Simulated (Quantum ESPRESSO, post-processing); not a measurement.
# Ga2S2, 2 layers, AA' stacking, stepped through the field along the normal, part 4 of 4

Wanted: a table for Ga2S2, 2 layers, AA' stacking against the field along the normal, and what can be fitted to it.

Quantum ESPRESSO 7.5; plane-wave DFT, PBE, GBRV ultrasoft pseudopotentials.

So far. Step 2 (Variable-cell relaxation of the reference):  The last row is no step: it is a fresh SCF in the final cell with a new plane-wave basis, -0 meV from the row before. Step 5 (Band structure, 0 V/Å): Along this path the valence top lies between Γ and M and the conduction bottom at M.

## 7. Self-consistent run, 0.4 V/Å

Input file m9.scf.in:

```
&control
  prefix = 'm9.scf'
  outdir = './out'
  pseudo_dir = './pseudo'
  calculation = 'scf'
  tprnfor = .true.
  tefield = .true.
  dipfield = .true.
/
&system
  ibrav = 0
  nat = 8
  ntyp = 2
  ecutwfc = 40
  ecutrho = 200
  occupations = 'smearing'
  smearing = 'fd'
  degauss = 0.002
  edir = 3
  emaxpos = 0.97
  eopreg = 0.04
  eamp = 0.00777876
  nbnd = 56
/
&electrons
  conv_thr = 1e-09
  mixing_beta = 0.4
  electron_maxstep = 120
  mixing_mode = 'plain'
  startingpot = 'file'
/
ATOMIC_SPECIES
  S   32.0600  s_pbe_v1.4.uspp.F.UPF
  Ga  69.7230  ga_pbe_v1.4.uspp.F.UPF
CELL_PARAMETERS angstrom
  3.58956031700000 0.00000000000000 0.00000000000000
  -1.79478015800000 3.10865042300000 0.00000000000000
  0.00000000000000 0.00000000000000 29.07750322100000
ATOMIC_POSITIONS crystal
  S   0.333333333300 0.666666666700 0.286504982100
  Ga  0.000000000000 0.000000000000 0.324155604500
  Ga  0.000000000000 0.000000000000 0.408438148000
  S   0.333333333300 0.666666666700 0.445968857800
  S   0.000000000000 0.000000000000 0.554031142200
  Ga  0.333333333300 0.666666666700 0.591561852000
  Ga  0.333333333300 0.666666666700 0.675844395500
  S   0.000000000000 0.000000000000 0.713495017900
K_POINTS automatic
  12 12 1 0 0 0
```

Launch:

```bash
$ cp -r out/m0.scf.save out/m9.scf.save
$ OMP_NUM_THREADS=1 mpirun -n 4 pw.x -nk 4 -in m9.scf.in > m9.scf.out
```

Output:

```text
[banner, memory and clock lines left out]
Program PWSCF v.7.5 starts
[...]
number of electrons       =       100.00
     number of Kohn-Sham states=           56
     kinetic-energy cutoff     =      40.0000  Ry
     charge density cutoff     =     200.0000  Ry
[...]
number of k points=    74  Fermi-Dirac smearing, width (Ry)=  0.0020
[...]
Dense  grid:   104611 G-vectors     FFT dimensions: (  32,  32, 250)
[...]
The initial density is read from file :
[...]
negative rho (up, down):  4.175E-04 0.000E+00
[...]
Starting wfcs are   64 randomized atomic wfcs
[...]
negative rho (up, down):  2.885E-04 0.000E+00
[...]
estimated scf accuracy    <       5.63747658 Ry
[...]
negative rho (up, down):  5.185E-05 0.000E+00
[...]
estimated scf accuracy    <    8508.51965084 Ry
[...]
negative rho (up, down):  6.022E-05 0.000E+00
[...]
estimated scf accuracy    <      79.05250769 Ry
[...]
negative rho (up, down):  7.757E-05 0.000E+00
[...]
estimated scf accuracy    <       0.11343367 Ry
[...]
negative rho (up, down):  9.130E-05 0.000E+00
[...]
estimated scf accuracy    <       0.03227514 Ry
[...]
negative rho (up, down):  1.152E-04 0.000E+00
[...]
estimated scf accuracy    <       0.02509655 Ry
[...]
negative rho (up, down):  1.365E-04 0.000E+00
[...]
estimated scf accuracy    <       0.02402728 Ry
[...]
negative rho (up, down):  1.620E-04 0.000E+00
[...]
estimated scf accuracy    <       0.02330529 Ry
[...]
negative rho (up, down):  1.795E-04 0.000E+00
[...]
estimated scf accuracy    <       0.02179515 Ry
[...]
negative rho (up, down):  2.016E-04 0.000E+00
[...]
estimated scf accuracy    <       0.01914019 Ry
[...]
negative rho (up, down):  3.456E-04 0.000E+00
[...]
estimated scf accuracy    <       0.01564707 Ry
[...]
negative rho (up, down):  7.496E-04 0.000E+00
[...]
estimated scf accuracy    <       0.00211958 Ry
[...]
negative rho (up, down):  9.076E-04 0.000E+00
[...]
estimated scf accuracy    <       0.00158621 Ry
[...]
negative rho (up, down):  5.086E-04 0.000E+00
[...]
estimated scf accuracy    <       0.00003443 Ry
[...]
negative rho (up, down):  4.723E-04 0.000E+00
[...]
estimated scf accuracy    <       0.00000483 Ry
[...]
negative rho (up, down):  4.216E-04 0.000E+00
[...]
estimated scf accuracy    <       0.00000091 Ry
[...]
negative rho (up, down):  4.115E-04 0.000E+00
[...]
estimated scf accuracy    <       0.00000012 Ry
[...]
negative rho (up, down):  4.107E-04 0.000E+00
[...]
estimated scf accuracy    <       0.00000002 Ry
[...]
negative rho (up, down):  4.110E-04 0.000E+00
[...]
estimated scf accuracy    <          4.2E-09 Ry
[...]
negative rho (up, down):  4.139E-04 0.000E+00
[...]
Computed dipole along edir(3) :
        Dipole                0.5902 Ry au,          1.5000 Debye
        Dipole field          0.0034 Ry au,
        E field amplitude [Ha a.u.]:  7.7788E-03
        Potential amp.        0.4633 Ry
        Total length         52.7506 bohr
[...]
the Fermi energy is     1.7462 ev
!    total energy              =   -1758.14176211 Ry
     estimated scf accuracy    <          8.3E-10 Ry
     smearing contrib. (-TS)   =      -0.00000000 Ry
     internal energy E=F+TS    =   -1758.14176211 Ry
[...]
one-electron contribution =   -8929.60358628 Ry
     hartree contribution      =    4476.09524856 Ry
     xc contribution           =    -228.00274485 Ry
     ewald contribution        =    2923.37650294 Ry
     electric field correction =      -0.00718249 Ry
     convergence has been achieved in  20 iterations
     negative rho (up, down):  4.139E-04 0.000E+00
[...]
Total force =     0.010076     Total SCF correction =     0.000168
[...]
```

Run time: 9.8 min. Hardware: 4 MPI ranks of Arm Neoverse V1, shared host; peak memory 1.3 GiB; 39 min of CPU time.

This step gave:

| Quantity | Value |
| --- | --- |
| free energy | -23920.7373 eV |
| Fermi energy | 1.746 eV |
| dipole along the normal | 0.3123 e·Å |
| valence top, on the run's zero | 0.8629 eV |
| conduction bottom, on the run's zero | 2.661 eV |
| gap by band count | 1.798 eV |

## 8. SCF with pw.x, -0.4 V/Å

m10.scf.in is the input of step 7 with these lines changed:

```diff
@@ -1,3 +1,3 @@
 &control
-  prefix = 'm9.scf'
+  prefix = 'm10.scf'
   outdir = './out'
@@ -21,3 +21,3 @@
   eopreg = 0.04
-  eamp = 0.00777876
+  eamp = -0.00777876
   nbnd = 56
```

Launch:

```bash
$ cp -r out/m0.scf.save out/m10.scf.save
$ OMP_NUM_THREADS=1 mpirun -n 4 pw.x -nk 4 -in m10.scf.in > m10.scf.out
```

Output:

```text
[banner, memory and clock lines left out]
Program PWSCF v.7.5 starts
[...]
number of electrons       =       100.00
     number of Kohn-Sham states=           56
     kinetic-energy cutoff     =      40.0000  Ry
     charge density cutoff     =     200.0000  Ry
[...]
number of k points=    74  Fermi-Dirac smearing, width (Ry)=  0.0020
[...]
Dense  grid:   104611 G-vectors     FFT dimensions: (  32,  32, 250)
[...]
The initial density is read from file :
[...]
negative rho (up, down):  4.175E-04 0.000E+00
[...]
Starting wfcs are   64 randomized atomic wfcs
[...]
negative rho (up, down):  3.128E-04 0.000E+00
[...]
estimated scf accuracy    <       5.63731463 Ry
[...]
negative rho (up, down):  4.752E-05 0.000E+00
[...]
estimated scf accuracy    <    8650.75023078 Ry
[...]
negative rho (up, down):  5.655E-05 0.000E+00
[...]
estimated scf accuracy    <      88.15558853 Ry
[...]
negative rho (up, down):  7.180E-05 0.000E+00
[...]
estimated scf accuracy    <       0.12665862 Ry
[...]
negative rho (up, down):  8.345E-05 0.000E+00
[...]
estimated scf accuracy    <       0.03167940 Ry
[...]
negative rho (up, down):  1.038E-04 0.000E+00
[...]
estimated scf accuracy    <       0.02426158 Ry
[...]
negative rho (up, down):  1.207E-04 0.000E+00
[...]
estimated scf accuracy    <       0.02322399 Ry
[...]
negative rho (up, down):  1.426E-04 0.000E+00
[...]
estimated scf accuracy    <       0.02284219 Ry
[...]
negative rho (up, down):  1.561E-04 0.000E+00
[...]
estimated scf accuracy    <       0.02157674 Ry
[...]
negative rho (up, down):  1.739E-04 0.000E+00
[...]
estimated scf accuracy    <       0.01925393 Ry
[...]
negative rho (up, down):  3.013E-04 0.000E+00
[...]
estimated scf accuracy    <       0.01601422 Ry
[...]
negative rho (up, down):  9.277E-04 0.000E+00
[...]
estimated scf accuracy    <       0.00194622 Ry
[...]
negative rho (up, down):  7.537E-04 0.000E+00
[...]
estimated scf accuracy    <       0.00141151 Ry
[...]
negative rho (up, down):  5.516E-04 0.000E+00
[...]
estimated scf accuracy    <       0.00003905 Ry
[...]
negative rho (up, down):  4.664E-04 0.000E+00
[...]
estimated scf accuracy    <       0.00000574 Ry
[...]
negative rho (up, down):  4.252E-04 0.000E+00
[...]
estimated scf accuracy    <       0.00000107 Ry
[...]
negative rho (up, down):  4.145E-04 0.000E+00
[...]
estimated scf accuracy    <       0.00000013 Ry
[...]
negative rho (up, down):  4.105E-04 0.000E+00
[...]
estimated scf accuracy    <       0.00000003 Ry
[...]
negative rho (up, down):  4.114E-04 0.000E+00
[...]
estimated scf accuracy    <          3.0E-09 Ry
[...]
negative rho (up, down):  4.135E-04 0.000E+00
[...]
Computed dipole along edir(3) :
        Dipole               -0.5902 Ry au,         -1.5000 Debye
        Dipole field         -0.0034 Ry au,
        E field amplitude [Ha a.u.]: -7.7788E-03
        Potential amp.       -0.4633 Ry
        Total length         52.7506 bohr
[...]
the Fermi energy is     1.6292 ev
!    total energy              =   -1758.14176201 Ry
     estimated scf accuracy    <          5.4E-10 Ry
     smearing contrib. (-TS)   =      -0.00000000 Ry
     internal energy E=F+TS    =   -1758.14176201 Ry
[...]
one-electron contribution =   -8929.60331934 Ry
     hartree contribution      =    4476.09497993 Ry
     xc contribution           =    -228.00274306 Ry
     ewald contribution        =    2923.37650294 Ry
     electric field correction =      -0.00718248 Ry
     convergence has been achieved in  20 iterations
     negative rho (up, down):  4.135E-04 0.000E+00
[...]
Total force =     0.010094     Total SCF correction =     0.000181
[...]
```

Wall time 9.6 min (4 MPI ranks); peak memory 1.3 GiB; 39 min of CPU time.

Numbers from this step:

```
Fermi energy                         : 1.629 eV
dipole along the normal              : -0.3123 e·Å
valence top, on the run's zero       : 0.7316 eV
conduction bottom, on the run's zero : 2.530 eV
```

## 9. The series side by side

The series in one table, energies over the lowest:

| the field along the normal | dipole (e Å) | gap along the path (eV) | upper vacuum line at the top atoms, over the zero (eV) | lower vacuum line at the bottom atoms, over the zero (eV) | energy (eV) |
| --- | --- | --- | --- | --- | --- |
| -0.4 V/Å | -0.3123 | 1.791 | 5.911 | 5.813 | 0.0000 |
| -0.3 V/Å | -0.2342 | 1.907 | 5.94 | 5.868 | 0.0273 |
| -0.2 V/Å | -0.1561 | 2.007 | 5.962 | 5.914 | 0.0468 |
| -0.1 V/Å | -0.07795 | 2.081 | 5.972 | 5.949 | 0.0585 |
| -0.05 V/Å | -0.03895 | 2.103 | 5.972 | 5.961 | 0.0615 |
| 0 V/Å | 0 | 2.111 | 5.968 | 5.969 | 0.0624 |
| 0.05 V/Å | 0.03893 | 2.103 | 5.961 | 5.972 | 0.0615 |
| 0.1 V/Å | 0.07795 | 2.081 | 5.949 | 5.972 | 0.0585 |
| 0.2 V/Å | 0.1561 | 2.007 | 5.913 | 5.962 | 0.0468 |
| 0.3 V/Å | 0.2342 | 1.907 | 5.867 | 5.94 | 0.0273 |
| 0.4 V/Å | 0.3123 | 1.791 | 5.813 | 5.911 | 0.0000 |

## 10. The arithmetic

4πα/A = 180.95 × 0.7794 e Å²/V / 11.159 Å² = 12.64 Å.

In linear response the energy changes by −(p₀ + p)E/2: at 0.2 V/Å, −(0.0000 + 0.1561) × 0.2/2 = -0.0156 eV; the runs give -0.0156 eV.

## 11. Results

```yaml
4pi_alpha_a_from_the_weak_fields: 12.64 Å
gap_along_the_path_at_minus_0p4_v_a_and_at_0p4_v_a: 1.79, 1.79 eV
upper_vacuum_line_at_the_top_atoms_over_the_zero_at_minus_0p4_v_a_and_at_0p4_v_a: 5.91, 5.81 eV
lower_vacuum_line_at_the_bottom_atoms_over_the_zero_at_minus_0p4_v_a_and_at_0p4_v_a: 5.81, 5.91 eV
```

What this shows: The series holds 11 members; 4πα/A from the weak fields: 12.64 Å (PBE, GBRV ultrasoft). The strongest fields leave the weak-field line by 0.2 % of the induced dipole. From -0.4 V/Å to 0.4 V/Å the gap along the path goes from 1.79 to 1.79 eV by way of 2.11 at 0 V/Å. From -0.4 V/Å to 0.4 V/Å the upper vacuum line at the top atoms, over the zero goes from 5.91 to 5.81 eV by way of 5.97 at -0.05 V/Å. From -0.4 V/Å to 0.4 V/Å the lower vacuum line at the bottom atoms, over the zero goes from 5.81 to 5.91 eV by way of 5.97 at 0.1 V/Å. Ions are held; semilocal gaps are too small; in strong fields empty levels can belong to the vacuum; one stacking.

[Logs are printed without paths, hosts, clocks, repeated set-up lines and the standing remarks that a program may print on its own settings, such as how far it seeks lower states.]

[Hosts, paths, dates, database ids (printed as entryN), source tags and the programs' standing remarks are cut or masked in the printed files.]

[Maps of the electrostatic potential energy from the unnamed code leave out the sawtooth potential of an applied field or a dipole correction, so their vacuum need not be flat; planar profiles and work functions include it.]
